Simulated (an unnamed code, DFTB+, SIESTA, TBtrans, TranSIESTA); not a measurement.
**Transport through ethenedithiolate between two Pt chains (relaxed at zero bias, lead layers held)**

Which level of theory is enough for the transmission of ethenedithiolate between two Pt chains (relaxed at zero bias, lead layers held)? The current runs along the third cell vector; the first and last atoms are layers of the leads.

Main program and level: SIESTA 5.4.2, the unnamed code, TranSIESTA 5.4.2, TBtrans 5.4.2 and DFTB+ 25.1; PBE, numerical atomic orbitals (DZP), PseudoDojo norm-conserving files converted to PSML; other levels are named step by step, in the first sound run; inputs show where later runs differ.

This is a report of a sequence of runs, with most program output left out.

### 1. Starting point

The cell holds 18 atoms: 12 Pt, 2 S, 2 H and 2 C. Cell: a = 9.389 Å, b = 9.000 Å, c = 34.225 Å, α = 90.0°, β = 90.0°, γ = 90.0°. Regions: left electrode layer, 4 atoms (4 Pt); scattering region, 10 atoms (4 Pt, 2 S, 2 H and 2 C); right electrode layer, 4 atoms (4 Pt). Vacuum lies along a and b. The structure's axis is c.

### 2. Relaxing the channel

The cell was put together by a script, and a conductance hangs on how the channel binds, so the channel relaxes first, in a cell of fixed length. The input lists the atoms that are held; the electrode layers are among them, since they must match the electrode run.

RELAX.fdf reads:

```
SystemLabel RELAX
NumberOfAtoms 18
NumberOfSpecies 4
%block ChemicalSpeciesLabel
  1 78 Pt
  2 16 S
  3 1 H
  4 6 C
%endblock ChemicalSpeciesLabel
LatticeConstant 1.0 Ang
%block LatticeVectors
  9.389356 0.000000 0.000000
  0.000000 9.000000 0.000000
  0.000000 0.000000 34.225454
%endblock LatticeVectors
AtomicCoordinatesFormat Ang
%block AtomicCoordinatesAndAtomicSpecies
  4.694678 4.500000 1.200000 1
  4.694678 4.500000 3.600000 1
  4.694678 4.500000 6.000000 1
  4.694678 4.500000 8.400000 1
  4.694678 4.500000 10.800000 1
  4.694678 4.500000 13.200000 1
  3.567219 4.500004 15.261877 2
  6.139356 4.500004 16.570689 3
  4.052535 4.500004 16.923354 4
  5.336822 4.500003 17.302100 4
  3.250001 4.500004 17.654766 3
  5.822137 4.500004 18.963577 2
  4.694678 4.500000 21.025454 1
  4.694678 4.500000 23.425454 1
  4.694678 4.500000 25.825454 1
  4.694678 4.500000 28.225454 1
  4.694678 4.500000 30.625454 1
  4.694678 4.500000 33.025454 1
%endblock AtomicCoordinatesAndAtomicSpecies
XC.Functional GGA
XC.Authors PBE
PAO.BasisSize DZP
PAO.EnergyShift 0.01 Ry
PAO.SplitNorm 0.15
Mesh.Cutoff 300 Ry
ElectronicTemperature 800 K
Spin non-polarized
MaxSCFIterations 100
SCF.MustConverge false
SCF.DM.Tolerance 0.0002
SCF.H.Tolerance 0.002 eV
SCF.Mixer.Method Pulay
SCF.Mixer.Weight 0.1
SCF.Mixer.History 10
WriteMullikenPop 1
%block kgrid.MonkhorstPack
  1 0 0 0.0
  0 1 0 0.0
  0 0 3 0.0
%endblock kgrid.MonkhorstPack
MD.TypeOfRun Broyden
MD.Steps 40
MD.MaxForceTol 0.05 eV/Ang
MD.MaxDispl 0.15 Ang
Geometry.Must.Converge false
WriteForces true
WriteMDXmol true
%block Geometry.Constraints
  atom [1 -- 4]
  atom [15 -- 18]
%endblock Geometry.Constraints
```

Command:

```sh
> OMP_NUM_THREADS=1 mpirun -n 2 siesta RELAX.fdf > relax.out
```

The steps of the relaxation:

```csv
step,energy less that of the first step (eV)
1,0.0000
2,-0.2904
3,-0.4026
4,-0.4916
5,-0.5900
6,-0.7474
7,-0.7928
8,-0.8545
9,-0.8702
10,-0.5606
11,-1.0302
12,-0.9948
13,-1.0328
14,-1.0350
15,-1.0545
16,-1.0897
17,-1.1161
18,-1.1404
19,-1.1296
20,-1.1396
21,-1.1443
```

The atoms that moved most (Å):

```csv
atom,dx,dy,dz,length
Pt14,0.635,0.000,0.034,0.636
Pt5,-0.635,0.000,-0.034,0.636
H8,0.118,0.000,0.408,0.425
H11,-0.118,0.000,-0.408,0.425
S12,-0.182,0.000,0.254,0.313
S7,0.182,0.000,-0.254,0.313
C10,-0.057,0.000,0.214,0.222
C9,0.057,0.000,-0.214,0.222
```

The relaxed structure:

```cif
data_structure
_symmetry_space_group_name_H-M 'P 1'
_symmetry_Int_Tables_number 1
_cell_length_a 9.3894
_cell_length_b 9.0000
_cell_length_c 34.2255
_cell_angle_alpha 90.000
_cell_angle_beta 90.000
_cell_angle_gamma 90.000
_cell_volume 2892.19
loop_
_atom_site_label
_atom_site_type_symbol
_atom_site_fract_x
_atom_site_fract_y
_atom_site_fract_z
_atom_site_occupancy
Pt1 Pt 0.50000 0.50000 0.03506 1
Pt2 Pt 0.50000 0.50000 0.10518 1
Pt3 Pt 0.50000 0.50000 0.17531 1
Pt4 Pt 0.50000 0.50000 0.24543 1
Pt5 Pt 0.43235 0.50000 0.31455 1
Pt6 Pt 0.52130 0.50000 0.38311 1
S7 S 0.39931 0.50000 0.43850 1
H8 H 0.66647 0.50000 0.49608 1
C9 C 0.43766 0.50000 0.48821 1
C10 C 0.56234 0.50000 0.51179 1
H11 H 0.33352 0.50000 0.50392 1
S12 S 0.60068 0.50000 0.56150 1
Pt13 Pt 0.47869 0.50000 0.61689 1
Pt14 Pt 0.56766 0.50000 0.68545 1
Pt15 Pt 0.50000 0.50000 0.75457 1
Pt16 Pt 0.50000 0.50000 0.82469 1
Pt17 Pt 0.50000 0.50000 0.89482 1
Pt18 Pt 0.50000 0.50000 0.96494 1
```

Numbers from this step:

```
free energy                            : -43544.5566 eV
Fermi energy                           : -5.015 eV
orbitals                               : 290
largest force component on a free atom : 0.04718 eV/Å
geometry steps                         : 22
```

The path lists 21 of the run's 22 geometries; the energy of the last one is missing from the table. From the first geometry to the last the energy changes by -1.14 eV.

### 3. The same cell by plane waves

This step: PBE, plane waves with PAW; transmission by layers (unnamed code).

Plane waves have no basis tied to the atoms, so this run checks the orbital bases from outside. It uses PAW potentials and a periodic cell whose end atoms stand for the leads. Level: PBE, plane waves with PAW; transmission by layers.

input.yaml reads:

```yaml
crystal:
  lattice:
    - [9.389355876, 0.0, 0.0]
    - [0.0, 9.0, 0.0]
    - [0.0, 0.0, 34.2254539307]
  atoms:
    - { symbol: Pt, position: [0.5000000067, 0.5000000001, 0.0350616241] }
    - { symbol: Pt, position: [0.5000000067, 0.5000000001, 0.1051848723] }
    - { symbol: Pt, position: [0.5000000067, 0.5000000001, 0.1753081205] }
    - { symbol: Pt, position: [0.5000000067, 0.5000000001, 0.2454313687] }
    - { symbol: Pt, position: [0.432346735, 0.5000001912, 0.3145505756] }
    - { symbol: Pt, position: [0.521302311, 0.5000003905, 0.3831105271] }
    - { symbol: S, position: [0.3993096508, 0.5000001941, 0.438497289] }
    - { symbol: H, position: [0.6664693111, 0.5000004086, 0.4960780026] }
    - { symbol: C, position: [0.4376552942, 0.5000003447, 0.4882058721] }
    - { symbol: C, position: [0.5623369961, 0.5000003782, 0.5117948599] }
    - { symbol: H, position: [0.3335249656, 0.5000004049, 0.5039239528] }
    - { symbol: S, position: [0.6006803234, 0.5000003665, 0.5615038195] }
    - { symbol: Pt, position: [0.4786890463, 0.5000003923, 0.6168912085] }
    - { symbol: Pt, position: [0.5676581817, 0.5000002917, 0.6854499259] }
    - { symbol: Pt, position: [0.5000000067, 0.5000000001, 0.7545686335] }
    - { symbol: Pt, position: [0.5000000067, 0.5000000001, 0.8246918817] }
    - { symbol: Pt, position: [0.5000000067, 0.5000000001, 0.8948151299] }
    - { symbol: Pt, position: [0.5000000067, 0.5000000001, 0.9649383781] }
kpoints:
  mp_grid: { grid: [1, 1, 3] }
hamiltonian:
  xc: pbe
scf:
  occupations: { method: fermi_dirac, width: 0.05 }
output:
  transmission:
    leads: [[0, 1]]
    e_range: [-2.0, 2.0]
    de: 0.05
    kmesh: [1, 1]
    reduced_basis: true
  write_potential: true
  write_density: true
  volumetric_format: npy
```

Command:

```sh
> dft run input.yaml --threads 2 --pin off --max-ram 4096MiB --backend cpu --events-out ev --progress --plain --runs-dir out
```

Wall time 26 min (2 threads); peak memory 3.9 GiB; 44 min of CPU time.

This step gave:

| Property | Result |
| --- | --- |
| free energy | -152582.3820 eV |
| transmission at the Fermi level | 0.1831 |

One spin. Table of transmission by energy, zero at the Fermi level:

```csv
energy (eV),transmission
-2.00,1.18
-1.85,1.14
-1.70,1.01
-1.60,0.847
-1.45,0.615
-1.30,0.573
-1.15,0.791
-1.05,1.22
-0.90,1.65
-0.75,1.19
-0.60,0.535
-0.50,0.422
-0.35,1.08
-0.20,0.486
-0.05,0.206
0.00,0.183
0.05,0.172
0.20,0.178
0.35,0.255
0.50,0.787
0.55,0.960
0.60,0.405
0.75,0.0153
0.90,1.6e-4
1.05,8.0e-5
1.15,4.2e-5
1.30,6.8e-6
1.45,2.9e-6
1.60,4.7e-5
1.70,1.2e-4
1.85,3.5e-4
2.00,8.3e-4
```

One spin. The open channels of the lead by energy, zero at the Fermi level:

```csv
energy (eV),open channels of the lead
-2.000,3
-1.800,3
-1.600,3
-1.400,4
-1.200,6
-1.000,4
-0.800,6
-0.600,6
-0.400,6
-0.200,4
0.000,4
0.200,4
0.400,3
0.600,3
0.800,3
1.000,1
1.200,1
1.400,1
1.600,1
1.800,1
2.000,1
```

The transmission at the Fermi level is 0.183.

At the Fermi level the transmission is 0.183.

### 4. One principal layer of the lead

This step: PBE, numerical atomic orbitals (DZP), PseudoDojo norm-conserving files converted to PSML; periodic bulk run (SIESTA 5.4.2).

System of this step: principal layer of the lead. The cell holds 4 atoms: 4 Pt. Cell: a = 9.389 Å, b = 9.000 Å, c = 9.600 Å, α = 90.0°, β = 90.0°, γ = 90.0°. Vacuum lies along a and b. The structure's axis is c.

First the electrode alone: a periodic run of one principal layer, saved for the self-energies. Its Fermi level is the reference for all that follows.

ELEC.fdf reads:

```
SystemLabel ELEC
NumberOfAtoms 4
NumberOfSpecies 4
%block ChemicalSpeciesLabel
  1 78 Pt
  2 16 S
  3 1 H
  4 6 C
%endblock ChemicalSpeciesLabel
LatticeConstant 1.0 Ang
%block LatticeVectors
  9.389356 0.000000 0.000000
  0.000000 9.000000 0.000000
  0.000000 0.000000 9.600000
%endblock LatticeVectors
AtomicCoordinatesFormat Ang
%block AtomicCoordinatesAndAtomicSpecies
  4.694678 4.500000 1.200000 1
  4.694678 4.500000 3.600000 1
  4.694678 4.500000 6.000000 1
  4.694678 4.500000 8.400000 1
%endblock AtomicCoordinatesAndAtomicSpecies
XC.Functional GGA
XC.Authors PBE
PAO.BasisSize DZP
PAO.EnergyShift 0.01 Ry
PAO.SplitNorm 0.15
Mesh.Cutoff 300 Ry
ElectronicTemperature 300 K
Spin non-polarized
MaxSCFIterations 200
SCF.MustConverge true
SCF.DM.Tolerance 0.0001
SCF.H.Tolerance 0.001 eV
SCF.Mixer.Method Pulay
SCF.Mixer.Weight 0.1
SCF.Mixer.History 10
WriteMullikenPop 1
%block kgrid.MonkhorstPack
  1 0 0 0.0
  0 1 0 0.0
  0 0 32 0.0
%endblock kgrid.MonkhorstPack
Diag.ParallelOverK true
TS.HS.Save true
```

Command:

```sh
> OMP_NUM_THREADS=1 mpirun -n 2 siesta ELEC.fdf > dzp.lead.out
```

Numbers from this step:

| Property | Result |
| --- | --- |
| free energy | -14195.3203 eV |
| Fermi energy | -5.142 eV |
| orbitals | 76 |
| largest coupling past the next principal layer | 0 eV |

SIESTA lists orbital radii in bohr. The longest on the lead's atoms, 6.39 bohr, is 3.38 Å, so two such orbitals overlap up to 6.77 Å; the nearest atoms of layers two apart are 12.00 Å apart. The projectors of the pseudopotentials let the Hamiltonian reach a little farther than the overlap.

The open system couples each principal layer to its neighbours alone. The stored Hamiltonian has no element past the next layer.

### 5. Self-consistent junction, 0 V, case PBE, DZP

This step: PBE, numerical atomic orbitals (DZP), PseudoDojo norm-conserving files converted to PSML; open system by non-equilibrium Green functions (TranSIESTA 5.4.2).

System of this step: ethenedithiolate between two Pt chains as built, then relaxed. The cell holds 18 atoms: 12 Pt, 2 S, 2 H and 2 C. Its edges and angles: a = 9.389 Å, b = 9.000 Å, c = 34.225 Å, α = 90.0°, β = 90.0°, γ = 90.0°. Regions: left electrode layer, 4 atoms (4 Pt); scattering region, 10 atoms (4 Pt, 2 S, 2 H and 2 C); right electrode layer, 4 atoms (4 Pt). Vacuum lies along a and b. The structure's axis is c.

Now the junction itself. A periodic cycle gives a start, then the density is found from Green functions with open boundaries, summed on a complex contour that starts below the deepest valence shell.

DEV.fdf reads:

```
SystemLabel DEV
NumberOfAtoms 18
NumberOfSpecies 4
%block ChemicalSpeciesLabel
  1 78 Pt
  2 16 S
  3 1 H
  4 6 C
%endblock ChemicalSpeciesLabel
LatticeConstant 1.0 Ang
%block LatticeVectors
  9.389356 0.000000 0.000000
  0.000000 9.000000 0.000000
  0.000000 0.000000 34.225454
%endblock LatticeVectors
AtomicCoordinatesFormat Ang
%block AtomicCoordinatesAndAtomicSpecies
  4.694678 4.500000 1.200000 1
  4.694678 4.500000 3.600000 1
  4.694678 4.500000 6.000000 1
  4.694678 4.500000 8.400000 1
  4.059457 4.500002 10.765636 1
  4.894693 4.500004 13.112132 1
  3.749260 4.500002 15.007769 2
  6.257718 4.500004 16.978495 3
  4.109301 4.500003 16.709068 4
  5.279982 4.500003 17.516411 4
  3.131585 4.500004 17.247026 3
  5.640001 4.500003 19.217723 2
  4.494582 4.500004 21.113382 1
  5.329945 4.500003 23.459835 1
  4.694678 4.500000 25.825454 1
  4.694678 4.500000 28.225454 1
  4.694678 4.500000 30.625454 1
  4.694678 4.500000 33.025454 1
%endblock AtomicCoordinatesAndAtomicSpecies
XC.Functional GGA
XC.Authors PBE
PAO.BasisSize DZP
PAO.EnergyShift 0.01 Ry
PAO.SplitNorm 0.15
Mesh.Cutoff 300 Ry
ElectronicTemperature 300 K
Spin non-polarized
MaxSCFIterations 200
SCF.MustConverge true
SCF.DM.Tolerance 0.002
SCF.H.Tolerance 0.03 eV
TS.SCF.DM.Tolerance 0.0001
TS.SCF.H.Tolerance 2.205e-04 Ry
SCF.Mixer.Method Pulay
SCF.Mixer.Weight 0.1
SCF.Mixer.History 10
WriteMullikenPop 1
%block kgrid.MonkhorstPack
  1 0 0 0.0
  0 1 0 0.0
  0 0 5 0.0
%endblock kgrid.MonkhorstPack
%block TS.Elecs
  Left
  Right
%endblock TS.Elecs
%block TS.Elec.Left
  HS ELEC.TSHS
  chemical-potential Left
  semi-inf-direction -A3
  electrode-position 1
  bulk true
  Eta 0.0001 eV
  Out-of-core true
  tbt.Out-of-core false
%endblock TS.Elec.Left
%block TS.Elec.Right
  HS ELEC.TSHS
  chemical-potential Right
  semi-inf-direction +A3
  electrode-position end -1
  bulk true
  Eta 0.0001 eV
  Out-of-core true
  tbt.Out-of-core false
%endblock TS.Elec.Right
%block TS.ChemPots
  Left
  Right
%endblock TS.ChemPots
%block TS.ChemPot.Left
  mu V/2
  contour.eq
    begin
      C-Left
      T-Left
    end
%endblock TS.ChemPot.Left
%block TS.Contour.C-Left
  part circle
  from -120.0 eV + V/2 to -10 kT + V/2
  points 40
  method g-legendre
%endblock TS.Contour.C-Left
%block TS.Contour.T-Left
  part tail
  from prev to inf
  points 10
  method g-fermi
%endblock TS.Contour.T-Left
%block TS.ChemPot.Right
  mu -V/2
  contour.eq
    begin
      C-Right
      T-Right
    end
%endblock TS.ChemPot.Right
%block TS.Contour.C-Right
  part circle
  from -120.0 eV - V/2 to -10 kT - V/2
  points 40
  method g-legendre
%endblock TS.Contour.C-Right
%block TS.Contour.T-Right
  part tail
  from prev to inf
  points 10
  method g-fermi
%endblock TS.Contour.T-Right
TS.Elecs.Neglect.Principal true
TS.Contours.Eq.Pole 2.5 eV
%block TS.Contours.nEq
  neq
%endblock TS.Contours.nEq
%block TS.Contour.nEq.neq
  part line
  from -|V|/2 - 5 kT to |V|/2 + 5 kT
  delta 0.02 eV
  method mid-rule
%endblock TS.Contour.nEq.neq
SaveElectrostaticPotential true
DM.UseSaveDM true
SolutionMethod transiesta
TS.Voltage 0 eV
TS.SCF.dQ.Converge false
TS.Contours.nEq.Eta 0.005 eV
```

Command:

```sh
> OMP_NUM_THREADS=1 mpirun -n 2 siesta DEV.fdf > dzp.scf0.out
```

This step gave:

```yaml
orbitals: 290
excess_charge_of_the_open_region: -0.223 e
```

The open region is not held to a fixed charge; it ends 0.22 electron under neutrality, which is much: levels can be shifted.

[end of part 1 of 3]

[Logs are printed without paths, hosts, clocks, repeated set-up lines and the standing remarks that a program may print on its own settings, such as how far it seeks lower states.]

[Hosts, paths, dates, database ids (printed as entryN), source tags and the programs' standing remarks are cut or masked in the printed files.]
